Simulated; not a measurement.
**Phonon-limited resistivity of CuAu in the L10 ordering**

How good a conductor is CuAu in the L10 ordering when only phonons scatter, and how much computing does the answer need?

Program: an electronic-structure code. Level of theory: DFT PBE, scalar-relativistic, plane waves, PAW, in the first sound run; inputs show where later runs differ. Results are calculated unless marked as measured.

Report form: the programs' logs are mostly left out.

## (1) Set-up

The structure is tetragonal, space group P4/mmm (No. 123). The conventional cell has a = 2.729 Å, b = 2.729 Å, c = 3.859 Å, α = 90.00°, β = 90.00°, γ = 90.00°. Nearest to Au lie 4 Au at 2.73 Å and 8 Cu at 2.73 Å. Nearest to Cu lie 4 Cu at 2.73 Å and 8 Au at 2.73 Å. Farther neighbours are not listed.

## (2) Relaxation

Lattice constant and positions set the bands and the force constants, so the cell is relaxed first.

input.yaml reads:

```yaml
crystal:
  lattice:
    - [2.72894, 0.0, 0.0]
    - [0.0, 2.72894, 0.0]
    - [0.0, 0.0, 3.85933]
  atoms:
    - { symbol: Au, position: [0.0, 0.0, 0.0] }
    - { symbol: Cu, position: [0.5, 0.5, 0.5] }
kpoints:
  mp_grid: { grid: [10, 10, 8] }
hamiltonian:
  xc: pbe
scf:
  occupations: { method: gaussian, width: 0.1 }
output:
  forces: true
  stress: true
  eigenvalues: true
  write_density: true
  write_potential: true
  elf: true
  volumetric_format: npy
relax:
  adjacent_minimum: "off"
  f_tol: 0.005
  max_steps: 80
  cell: { stress_tol: 0.05 }
```

On the command line:

```bash
$ dft run input.yaml --threads 4 --pin off --max-ram 8192MiB --backend cpu --events-out ev --progress --plain --runs-dir out
```

Run time: 13 s. Hardware: 4 threads of Arm Neoverse V1, shared host; peak memory 0.4 GiB.

Step by step:

| step | energy less that of the first step (eV) | largest force component (eV/Å) | pressure (GPa) | volume (Å³) |
| --- | --- | --- | --- | --- |
| 1 | 0.0000 | 0.0000 | 7.47 | 28.74 |
| 2 | -0.0395 | 0.0000 | -2.08 | 30.54 |
| 3 | -0.0467 | 0.0000 | -0.75 | 30.22 |
| 4 | -0.0581 | 0.0000 | 2.38 | 29.57 |
| 5 | -0.0627 | 0.0000 | 1.74 | 29.68 |
| 6 | -0.0646 | 0.0000 | 0.11 | 30.01 |
| 7 | -0.0647 | 0.0000 | 0.01 | 30.03 |
| 8* | -0.0656 | 0.0000 | 0.07 | 30.03 |
| 9 | -0.0657 | 0.0000 | 0.01 | 30.04 |
| 10* | -0.0657 | 0.0000 | 0.01 | 30.04 |

Relaxation steps marked * repeat the geometry before them on a plane-wave basis chosen anew for their cell, so energy and pressure can jump there.

The run keeps the 16 symmetry operations that it works with, so distortions that break them were not tested.

| conventional cell, symmetrised | before | after | change |
| --- | --- | --- | --- |
| a (Å) | 2.729 | 2.910 | +6.6 % |
| b (Å) | 2.729 | 2.910 | +6.6 % |
| c (Å) | 3.859 | 3.548 | -8.1 % |
| volume (Å³/atom) | 14.37 | 15.02 | +4.5 % |

The relaxed structure:

```xyz
2
Lattice="2.9098 0.0000 0.0000 0.0000 2.9098 0.0000 0.0000 0.0000 3.5481" Properties=species:S:1:pos:R:3 pbc="T T T"
Au    0.0000    0.0000    0.0000
Cu    1.4549    1.4549    1.7741
```

Numbers from this step:

* pressure: 0.006815 GPa
* volume per atom: 15.02 Å³
* metallic on mesh: yes
* gap on the k-mesh: 0 eV

ELF in the ac plane at fractional y = 0.500, with atoms of Cu within 0.2 Å of it. It is the smooth field of the valence electrons, not physical close to the nuclei.

Ten even steps from '_' (0.14) to '@' (0.90):
```
......____________________....
........________________......
........________________......
......____________________....
....________________________..
..__________........__________
__________..::====::..________
__________::++%%%%++::________
________..--##@@@@##--..______
__________::++%%%%++::________
__________..::====::..________
..__________........__________
....________________________..
......____________________....
........________________......
........________________......
......____________________....
......____________________....
```
Columns run along a (2.9 Å), rows up along c (3.5 Å). Atoms in or near the plane, at fractional coordinates: Cu at (0.50, 0.50).

Electrostatic potential energy in the ac plane at fractional y = 0.500, with atoms of Cu within 0.2 Å of it. With pseudopotentials it is smooth inside the atoms' cores, unlike the true potential.

Ten even steps from '_' (-36 eV) to '@' (21 eV):
```
@@@@@@@@@@@@@@@@@@@@@@@@@@@@@@
@@@@@@@@@@@@@@@@@@@@@@@@@@@@@@
@@@@@@@@@@@@@@@@@@@@@@@@@@@@@@
@@@@@@@@@@@@%%%%%%%%@@@@@@@@@@
@@@@@@@@@@%%********%%@@@@@@@@
@@@@@@@@##++--::::--++##@@@@@@
@@@@@@%%++::________::++%%@@@@
@@@@@@##==..________..==##@@@@
@@@@@@##--____________--##@@@@
@@@@@@##==..________..==##@@@@
@@@@@@%%++::________::++%%@@@@
@@@@@@@@##++--::::--++##@@@@@@
@@@@@@@@@@%%********%%@@@@@@@@
@@@@@@@@@@@@%%%%%%%%@@@@@@@@@@
@@@@@@@@@@@@@@@@@@@@@@@@@@@@@@
@@@@@@@@@@@@@@@@@@@@@@@@@@@@@@
@@@@@@@@@@@@@@@@@@@@@@@@@@@@@@
@@@@@@@@@@@@@@@@@@@@@@@@@@@@@@
```
Columns run along a (2.9 Å; values clipped at the 3rd and 97th percentile), rows up along c (3.5 Å). Atoms in or near the plane, at fractional coordinates: Cu at (0.50, 0.50).

Valence density in the ac plane at fractional y = 0.500, with atoms of Cu within 0.2 Å of it. It is the smooth field of the valence electrons, not physical close to the nuclei.

Values in e/Å³, 17 rows by 15 columns, each cell a mean:
```
 0  0  0  0  0  0  0  0  0  0  0  0  0  0  0
 0  0  0  0  0  0  0  0  0  0  0  0  0  0  0
 0  0  0  0  0  0  0  0  0  0  0  0  0  0  0
 0  0  0  0  0  0  0  1  1  0  0  0  0  0  0
 0  0  0  0  0  1  1  2  2  1  1  0  0  0  0
 0  0  0  0  1  2  4  7  7  4  2  1  0  0  0
 0  0  0  0  1  4 13 25 25 13  4  1  0  0  0
 0  0  0  1  2  7 24 48 48 24  7  2  1  0  0
 0  0  0  1  2  8 25 49 49 25  8  2  1  0  0
 0  0  0  0  1  5 14 26 26 14  5  1  0  0  0
 0  0  0  0  1  2  5  8  8  5  2  1  0  0  0
 0  0  0  0  0  1  1  2  2  1  1  0  0  0  0
 0  0  0  0  0  0  0  1  1  0  0  0  0  0  0
 0  0  0  0  0  0  0  0  0  0  0  0  0  0  0
 0  0  0  0  0  0  0  0  0  0  0  0  0  0  0
 0  0  0  0  0  0  0  0  0  0  0  0  0  0  0
 0  0  0  0  0  0  0  0  0  0  0  0  0  0  0
```
Columns run along a (2.9 Å), rows up along c (3.5 Å). Atoms in or near the plane, at fractional coordinates: Cu at (0.50, 0.50).

The largest force is now zero by symmetry and the largest stress component 0.0083 GPa.

## (3) Relaxing tightly for phonons

No force is left; the cell is relaxed once more with another smearing and tight thresholds.

input.yaml reads:

```yaml
crystal:
  lattice:
    - [2.9098258859, 0.0, 0.0]
    - [0.0, 2.9098258859, 0.0]
    - [0.0, 0.0, 3.5481391377]
  atoms:
    - { symbol: Au, position: [0.0, 0.0, 0.0] }
    - { symbol: Cu, position: [0.5, 0.5, 0.5] }
kpoints:
  mp_grid: { grid: [10, 10, 8] }
hamiltonian:
  xc: pbe
scf:
  occupations: { method: methfessel_paxton, width: 0.2 }
output:
  forces: true
  stress: true
  eigenvalues: true
relax:
  adjacent_minimum: "off"
  f_tol: 0.001
  max_steps: 60
  cell: { stress_tol: 0.01 }
```

It took 4.1 s on 4 threads; peak memory 0.39 GiB.

Little changed from the start: no atom moved by 0.005 Å and no cell edge by 0.1 %.

This step gave:

| Quantity | Value |
| --- | --- |
| pressure | -0.006755 GPa |

The largest force is now zero by symmetry and the largest stress component 0.0098 GPa, small enough for phonons.

## (4) Lattice stability: q 2×2×1, k 6×6×5

Before any scattering is computed, the phonons show whether the structure is a minimum.

input.yaml reads:

```yaml
crystal:
  lattice:
    - [2.9103278081, 0.0, 0.0]
    - [0.0, 2.9103278081, 0.0]
    - [0.0, 0.0, 3.5472376096]
  atoms:
    - { symbol: Au, position: [0.0, 0.0, 0.0] }
    - { symbol: Cu, position: [0.5, 0.5, 0.5] }
kpoints:
  mp_grid: { grid: [6, 6, 5] }
hamiltonian:
  xc: pbe
scf:
  occupations: { method: methfessel_paxton, width: 0.2 }
output:
  eigenvalues: true
phonons:
  method: dfpt
  qmesh: [2, 2, 1]
  temperatures: { t_max: 1000, t_step: 50 }
  qpath:
    path:
      - [[0.0, 0.0, 0.0], [0.0, 0.5, 0.0], [0.5, 0.5, 0.0], [0.0, 0.0, 0.0], [0.0, 0.0, 0.5], [0.0, 0.5, 0.5], [0.5, 0.5, 0.5], [0.0, 0.0, 0.5]]
      - [[0.0, 0.5, 0.0], [0.0, 0.5, 0.5]]
      - [[0.5, 0.5, 0.0], [0.5, 0.5, 0.5]]
    npoints: 10
```

Run time: 13 s. Hardware: 4 threads; peak memory 0.47 GiB; 47 s of CPU time.

Numbers from this step:

```yaml
zero_point_energy: 0.04322 eV/cell
share_of_imaginary_modes_in_the_plain_interpolation_between_solved_wavevectors: 0
highest_frequency_solved_or_plainly_interpolated: 184.6 cm⁻¹
debye_temperature_second_moment: 227 K
```

Solved on the 2×2×1 mesh alone; all other wavevectors are interpolated, and an axis with one point has no dispersion of its own. Phonon branches along the path, in cm⁻¹:

| point | branch 1 | branch 2 | branch 3 | branch 4 | branch 5 | branch 6 |
| --- | --- | --- | --- | --- | --- | --- |
| Γ | 0 | 0 | 0 | 147 | 147 | 185 |
| halfway | 44 | 49 | 86 | 140 | 150 | 174 |
| X | 68 | 75 | 130 | 131 | 145 | 159 |
| halfway | 72 | 76 | 94 | 156 | 160 | 162 |
| M | 74 | 74 | 76 | 153 | 174 | 174 |
| halfway | 56 | 62 | 102 | 138 | 162 | 166 |
| Γ | 0 | 0 | 0 | 147 | 147 | 185 |
| halfway | 47 | 47 | 59 | 139 | 139 | 175 |
| Z | 73 | 73 | 91 | 128 | 128 | 160 |
| halfway | 70 | 84 | 106 | 129 | 137 | 160 |
| R | 68 | 75 | 130 | 131 | 145 | 159 |
| halfway | 76 | 100 | 128 | 136 | 144 | 156 |
| A | 76 | 125 | 125 | 142 | 142 | 153 |
| halfway | 80 | 103 | 103 | 136 | 136 | 158 |
| Z | 73 | 73 | 91 | 128 | 128 | 160 |
| jump to X | 68 | 75 | 130 | 131 | 145 | 159 |
| halfway | 68 | 75 | 130 | 131 | 145 | 159 |
| R | 68 | 75 | 130 | 131 | 145 | 159 |
| jump to M | 74 | 74 | 76 | 153 | 174 | 174 |
| halfway | 76 | 95 | 95 | 153 | 164 | 164 |
| A | 76 | 125 | 125 | 142 | 142 | 153 |

Lowest modes at the softest wavevector of the mesh. The modes at q = (0.500, 0.000, 0.000) (shares of kinetic energy by element, %):

| mode | frequency (cm⁻¹) | Au % | Cu % |
| --- | --- | --- | --- |
| 1 | 67.6 | 100 | 0 |
| 2 | 75.1 | 100 | 0 |
| 3 | 129.7 | 0 | 100 |
| 4 | 131.3 | 100 | 0 |
| 5 | 145.1 | 0 | 100 |
| 6 | 159.4 | 0 | 100 |

Displacements in mode 1 (67.6 cm⁻¹), the largest set to 1, in the home cell:
```
Au1 0.00 1.00 0.00
Cu2 0.00 0.00 0.00
```

Displacements in mode 6 (159.4 cm⁻¹), the largest set to 1, in the home cell:
```
Au1 0.00 0.00 0.00
Cu2 0.00 0.00 1.00
```

Among the solved wavevectors the lowest mode, translations apart, is 67.6 cm⁻¹, so these are real on this k mesh.

## (5) Electron–phonon run: q 2×2×1, k 6×6×5, scattering 8×8×8

A first run on coarse meshes.

Changes to input.yaml since step 4:

```diff
@@ -26 +26,5 @@
     npoints: 10
+  electrical_resistivity:
+    mesh: [8, 8, 8]
+    temperatures: [20.0, 50.0, 77.0, 100.0, 150.0, 200.0, 300.0, 400.0, 600.0, 800.0]
+  electron_occupations: "off"
```

It took 32 s on 4 threads; peak memory 0.54 GiB; 1.9 min of CPU time.

Numbers from this step:

```
resistivity at 300 K                 : 4.813 μΩ cm, mean of the axes
coupling constant λ                  : 0.1729
density of states at the Fermi level : 0.3178 states/eV a spin and cell
log mean phonon energy ħω_log        : 11.67 meV
transport coupling constant λ_tr     : 0.1862, 0.1862, 0.1919 (xx, yy, zz)
Drude plasma energy                  : 6.037, 6.037, 7.737 eV (xx, yy, zz)
resistivity times mean free path     : 12.37, 12.37, 9.083 × 10⁻¹⁶ Ω m² (xx, yy, zz)
second-moment phonon energy ħω₂      : 13.32 meV, from the broadened α²F curve
coupling λ by branch                 : 0.0517, 0.0384, 0.0275, 0.0192, 0.0251, 0.0111 (branches by rank of frequency)
```

Solved on the 2×2×1 mesh alone; all other wavevectors are interpolated, and an axis with one point has no dispersion of its own. The phonon branches at the labelled points (cm⁻¹):

(Unchanged from step 4.)

The Eliashberg function α²F has structure finer than the step of the table below, so its rows give means over 0.5 meV, whole bins alone (the curve runs from 0.089 to 22.8 meV). Peaks (meV: height): α²F 9.39: 0.542, 17.97: 0.173; α²F tr 9.39: 0.560, 19.76: 0.193.

Table of Eliashberg function α²F by phonon energy; means over each step:

| phonon energy (meV) | α²F | α²F tr |
| --- | --- | --- |
| 1.5 | 2.8e-5 | 0 |
| 2.0 | 1.2e-4 | 5.7e-5 |
| 2.5 | 3.0e-4 | 1.2e-4 |
| 3.0 | 7.3e-4 | 2.6e-4 |
| 3.5 | 0.00180 | 7.6e-4 |
| 4.0 | 0.00298 | 0.00152 |
| 4.5 | 0.00434 | 0.00249 |
| 5.0 | 0.00606 | 0.00392 |
| 5.5 | 0.00833 | 0.00599 |
| 6.0 | 0.0113 | 0.00902 |
| 6.5 | 0.0151 | 0.0134 |
| 7.0 | 0.0199 | 0.0193 |
| 7.5 | 0.0274 | 0.0287 |
| 8.0 | 0.0448 | 0.0504 |
| 8.5 | 0.0814 | 0.0976 |
| 9.0 | 0.155 | 0.192 |
| 9.5 | 0.267 | 0.287 |
| 10.0 | 0.0546 | 0.0654 |
| 10.5 | 0.0367 | 0.0470 |
| 11.0 | 0.0380 | 0.0485 |
| 11.5 | 0.0417 | 0.0518 |
| 12.0 | 0.0491 | 0.0593 |
| 12.5 | 0.0582 | 0.0681 |
| 13.0 | 0.0514 | 0.0599 |
| 13.5 | 0.0438 | 0.0506 |
| 14.0 | 0.0407 | 0.0454 |
| 14.5 | 0.0376 | 0.0400 |
| 15.0 | 0.0290 | 0.0305 |
| 15.5 | 0.0184 | 0.0195 |
| 16.0 | 0.0253 | 0.0222 |
| 16.5 | 0.0847 | 0.0757 |
| 17.0 | 0.119 | 0.109 |
| 17.5 | 0.109 | 0.0960 |
| 18.0 | 0.153 | 0.140 |
| 18.5 | 0.133 | 0.127 |
| 19.0 | 0.104 | 0.126 |
| 19.5 | 0.0949 | 0.129 |
| 20.0 | 0.0971 | 0.131 |
| 20.5 | 0.0505 | 0.0600 |
| 21.0 | 0.0277 | 0.0306 |
| 21.5 | 0.0127 | 0.0115 |
| 22.0 | 0.00685 | 0.00443 |
| 22.5 | 0.00283 | 0.00122 |

Resistivity, by row:

| T (K) | ρ_xx (μΩ cm) | ρ_yy | ρ_zz | ρ by Ziman's lowest order, mean | ρ by relaxation times, mean | within 2 % of the coarser mesh |
| --- | --- | --- | --- | --- | --- | --- |
| 20 | 0.01807 | 0.01807 | 0.01341 | 0.03366 | 0.01933 | no |
| 50 | 0.4012 | 0.4012 | 0.2885 | 0.4771 | 0.3609 | no |
| 77 | 0.9791 | 0.9791 | 0.6638 | 1.024 | 0.8497 | no |
| 100 | 1.486 | 1.486 | 0.9851 | 1.491 | 1.277 | no |
| 150 | 2.536 | 2.536 | 1.651 | 2.472 | 2.164 | no |
| 200 | 3.534 | 3.534 | 2.286 | 3.418 | 3.009 | no |
| 300 | 5.462 | 5.462 | 3.515 | 5.258 | 4.644 | no |
| 400 | 7.35 | 7.35 | 4.718 | 7.068 | 6.246 | no |
| 600 | 11.06 | 11.06 | 7.093 | 10.64 | 9.399 | no |
| 800 | 14.71 | 14.71 | 9.448 | 14.18 | 12.51 | no |

Some points of the scattering mesh along the symmetry lines, up to three branches each (those of largest λ), at most 39 rows; the frequencies are those of the scattering step, which can differ from the solved and plainly interpolated ones; single rows converge slowly. Mode couplings:

| q1 | q2 | q3 | branch | ħω (meV) | λ_q | half width (meV) |
| --- | --- | --- | --- | --- | --- | --- |
| 0 | 0.5 | 0 | 1 | 8.38 | 0.0445 | 0.00312 |
| 0 | 0.5 | 0 | 2 | 9.32 | 0.0559 | 0.00485 |
| 0 | 0.5 | 0 | 5 | 17.99 | 0.057 | 0.0184 |
| 0.5 | 0.5 | 0 | 1 | 9.19 | 0.0329 | 0.00278 |
| 0.5 | 0.5 | 0 | 2 | 9.19 | 0.0329 | 0.00278 |
| 0.5 | 0.5 | 0 | 4 | 19.01 | 0.0333 | 0.012 |
| 0 | 0 | 0.125 | 1 | 3.04 | 0.0516 | 4.75e-4 |
| 0 | 0 | 0.125 | 2 | 3.04 | 0.0516 | 4.75e-4 |
| 0 | 0 | 0.125 | 3 | 3.81 | 0.0698 | 0.00101 |
| 0 | 0.125 | 0.5 | 1 | 8.91 | 0.0158 | 0.00125 |
| 0 | 0.125 | 0.5 | 2 | 10.39 | 0.0152 | 0.00164 |
| 0 | 0.125 | 0.5 | 3 | 11.04 | 0.0206 | 0.0025 |
| 0.125 | 0.5 | 0.5 | 1 | 9.33 | 0.0705 | 0.00613 |
| 0.125 | 0.5 | 0.5 | 2 | 9.75 | 0.0499 | 0.00474 |
| 0.125 | 0.5 | 0.5 | 4 | 16.33 | 0.0413 | 0.011 |
| 0.375 | 0.375 | 0.5 | 1 | 9.45 | 0.132 | 0.0117 |
| 0.375 | 0.375 | 0.5 | 4 | 17.48 | 0.03 | 0.00917 |
| 0.375 | 0.375 | 0.5 | 5 | 17.48 | 0.03 | 0.00917 |
| 0 | 0.5 | 0.125 | 1 | 8.38 | 0.0262 | 0.00183 |
| 0 | 0.5 | 0.125 | 2 | 9.32 | 0.0373 | 0.00323 |
| 0 | 0.5 | 0.125 | 5 | 17.99 | 0.0369 | 0.0119 |
| 0.5 | 0.5 | 0 | 1 | 9.19 | 0.0329 | 0.00278 |
| 0.5 | 0.5 | 0 | 2 | 9.19 | 0.0329 | 0.00278 |
| 0.5 | 0.5 | 0 | 4 | 19.01 | 0.0333 | 0.012 |
| 0.5 | 0.5 | 0.5 | 1 | 9.44 | 0.154 | 0.0137 |
| 0.5 | 0.5 | 0.5 | 2 | 15.51 | 0.0374 | 0.00898 |
| 0.5 | 0.5 | 0.5 | 3 | 15.51 | 0.0374 | 0.00898 |

Largest shares of lambda; single rows converge slowly. Strongest modes:

| q1 | q2 | q3 | star | branch | ħω (meV) | λ_q | half width (meV) |
| --- | --- | --- | --- | --- | --- | --- | --- |
| 0.25 | 0.375 | 0.375 | 16 | 1 | 9.429 | 0.07837 | 0.006955 |
| 0.375 | 0.375 | 0.375 | 8 | 1 | 9.423 | 0.1288 | 0.01142 |
| 0.125 | 0.375 | 0.375 | 16 | 2 | 9.576 | 0.06078 | 0.005564 |
| 0.125 | 0.25 | 0.125 | 16 | 1 | 6.65 | 0.05778 | 0.002551 |
| 0.375 | -0.5 | 0.375 | 8 | 1 | 9.421 | 0.1149 | 0.01018 |
| 0.25 | 0.375 | 0.375 | 16 | 2 | 11.91 | 0.05422 | 0.00768 |
| 0.125 | 0.375 | 0.375 | 16 | 1 | 9.439 | 0.05277 | 0.004694 |
| 0.25 | 0.375 | 0.25 | 16 | 1 | 9.191 | 0.05195 | 0.004381 |

300 K. The cumulative share of the conductivity by mean free path:

| mean free path (nm) | along x | along z |
| --- | --- | --- |
| 2.51 | 0.00213 | 1.0e-4 |
| 2.82 | 0.00215 | 3.7e-4 |
| 3.16 | 0.00235 | 3.7e-4 |
| 3.55 | 0.00235 | 3.7e-4 |
| 3.98 | 0.00238 | 4.0e-4 |
| 4.47 | 0.00290 | 7.6e-4 |
| 5.01 | 0.00795 | 7.6e-4 |
| 5.62 | 0.00795 | 7.6e-4 |
| 6.31 | 0.00802 | 7.6e-4 |
| 7.08 | 0.00811 | 7.6e-4 |
| 7.94 | 0.00835 | 7.6e-4 |
| 8.91 | 0.00835 | 7.7e-4 |
| 10 | 0.0295 | 0.0174 |
| 11.2 | 0.0350 | 0.0296 |
| 12.6 | 0.0350 | 0.0296 |
| 14.1 | 0.0393 | 0.0340 |
| 15.8 | 0.0846 | 0.0697 |
| 17.8 | 0.140 | 0.0812 |
| 19.9 | 0.270 | 0.165 |
| 22.4 | 0.373 | 0.283 |
| 25.1 | 0.507 | 0.331 |
| 28.2 | 0.563 | 0.433 |
| 31.6 | 0.659 | 0.687 |
| 35.5 | 0.702 | 0.813 |
| 39.8 | 0.907 | 0.942 |

Resistivity by mesh:

| mesh | T (K) | mean rho (μΩ cm) |
| --- | --- | --- |
| 8x8x8 | 20 | 0.01652 |
| 8x8x8 | 300 | 4.813 |
| 8x8x8 | 800 | 12.95 |
| 4x4x4 | 20 | 0.02436 |
| 4x4x4 | 300 | 8.524 |
| 4x4x4 | 800 | 21.93 |

Harmonic mean-square displacement, third of the trace. U eq, by row:

| T (K) | Au1 U_eq (Å²) | Cu2 U_eq (Å²) |
| --- | --- | --- |
| 0 | 0.00107 | 0.00201 |
| 100 | 0.00238 | 0.00316 |
| 300 | 0.0066 | 0.00789 |
| 600 | 0.01309 | 0.01547 |

Harmonic. Thermo, by row:

| T (K) | F_vib (meV/atom) | S (J/mol-atom/K) | C_V (J/mol-atom/K) |
| --- | --- | --- | --- |
| 0 | 21.61 | 0 | 0 |
| 50 | 20.7 | 5.817 | 11.21 |
| 100 | 14.79 | 16.73 | 19.61 |
| 150 | 3.8 | 25.28 | 22.32 |
| 200 | -11.08 | 31.87 | 23.41 |
| 250 | -29.01 | 37.16 | 23.94 |
| 300 | -49.43 | 41.55 | 24.24 |
| 350 | -71.96 | 45.3 | 24.42 |
| 400 | -96.31 | 48.57 | 24.54 |
| 450 | -122.2 | 51.47 | 24.63 |
| 500 | -149.6 | 54.07 | 24.69 |
| 550 | -178.2 | 56.42 | 24.73 |
| 600 | -208 | 58.58 | 24.76 |
| 650 | -238.9 | 60.56 | 24.79 |
| 700 | -270.8 | 62.4 | 24.81 |
| 750 | -303.6 | 64.11 | 24.83 |
| 800 | -337.2 | 65.71 | 24.84 |
| 850 | -371.6 | 67.22 | 24.85 |
| 900 | -406.9 | 68.64 | 24.86 |
| 950 | -442.8 | 69.98 | 24.87 |
| 1000 | -479.4 | 71.26 | 24.88 |

Some states were left unconverged by the eigensolver. By its own test the run is not converged in the mesh. λ = 0.173 and 4.81 μΩ cm at 300 K. The run's own test puts 78 % between its two finest meshes on the component of the resistivity at 300 K that moves most, so it is not converged.

## (6) Resistivity: q 2×2×2, k 8×8×6, scattering 12×12×12

The next rung changes the q mesh, which sets the reach of the force constants and couplings; the k mesh of the density and its response; the scattering mesh, which samples the Fermi surface.

input.yaml, the sections that differ from step 5:

```yaml
kpoints:
  mp_grid: { grid: [8, 8, 6] }
phonons:
  method: dfpt
  qmesh: [2, 2, 2]
  temperatures: { t_max: 1000, t_step: 50 }
  qpath:
    path:
      - [[0.0, 0.0, 0.0], [0.0, 0.5, 0.0], [0.5, 0.5, 0.0], [0.0, 0.0, 0.0], [0.0, 0.0, 0.5], [0.0, 0.5, 0.5], [0.5, 0.5, 0.5], [0.0, 0.0, 0.5]]
      - [[0.0, 0.5, 0.0], [0.0, 0.5, 0.5]]
      - [[0.5, 0.5, 0.0], [0.5, 0.5, 0.5]]
    npoints: 10
  electrical_resistivity:
    mesh: [12, 12, 12]
    temperatures: [20.0, 50.0, 77.0, 100.0, 150.0, 200.0, 300.0, 400.0, 600.0, 800.0]
# crystal, hamiltonian, scf, output: as in step 5
```

The job ended after 58 s (4 threads; peak memory 0.58 GiB).

The run ended with an error.

The program's message: “electrical resistivity: the mode of lowest frequency at the wavevector [0.0000, -0.5000, -0.5000] is imaginary, -18.13 cm⁻¹ (written negative): the force constants describe an unstable lattice; relax …”

The run stops because a mode is imaginary on the scattering mesh, where no scattering rate is defined; denser k meshes, other smearings and, between solved wavevectors, finer q meshes show whether the instability is real.

(Part 1 of 2 ends here.)

[Logs are printed without paths, hosts, clocks, repeated set-up lines and the standing remarks that a program may print on its own settings, such as how far it seeks lower states.]

[Hosts, paths, dates, database ids (printed as entryN), source tags and the programs' standing remarks are cut or masked in the printed files.]
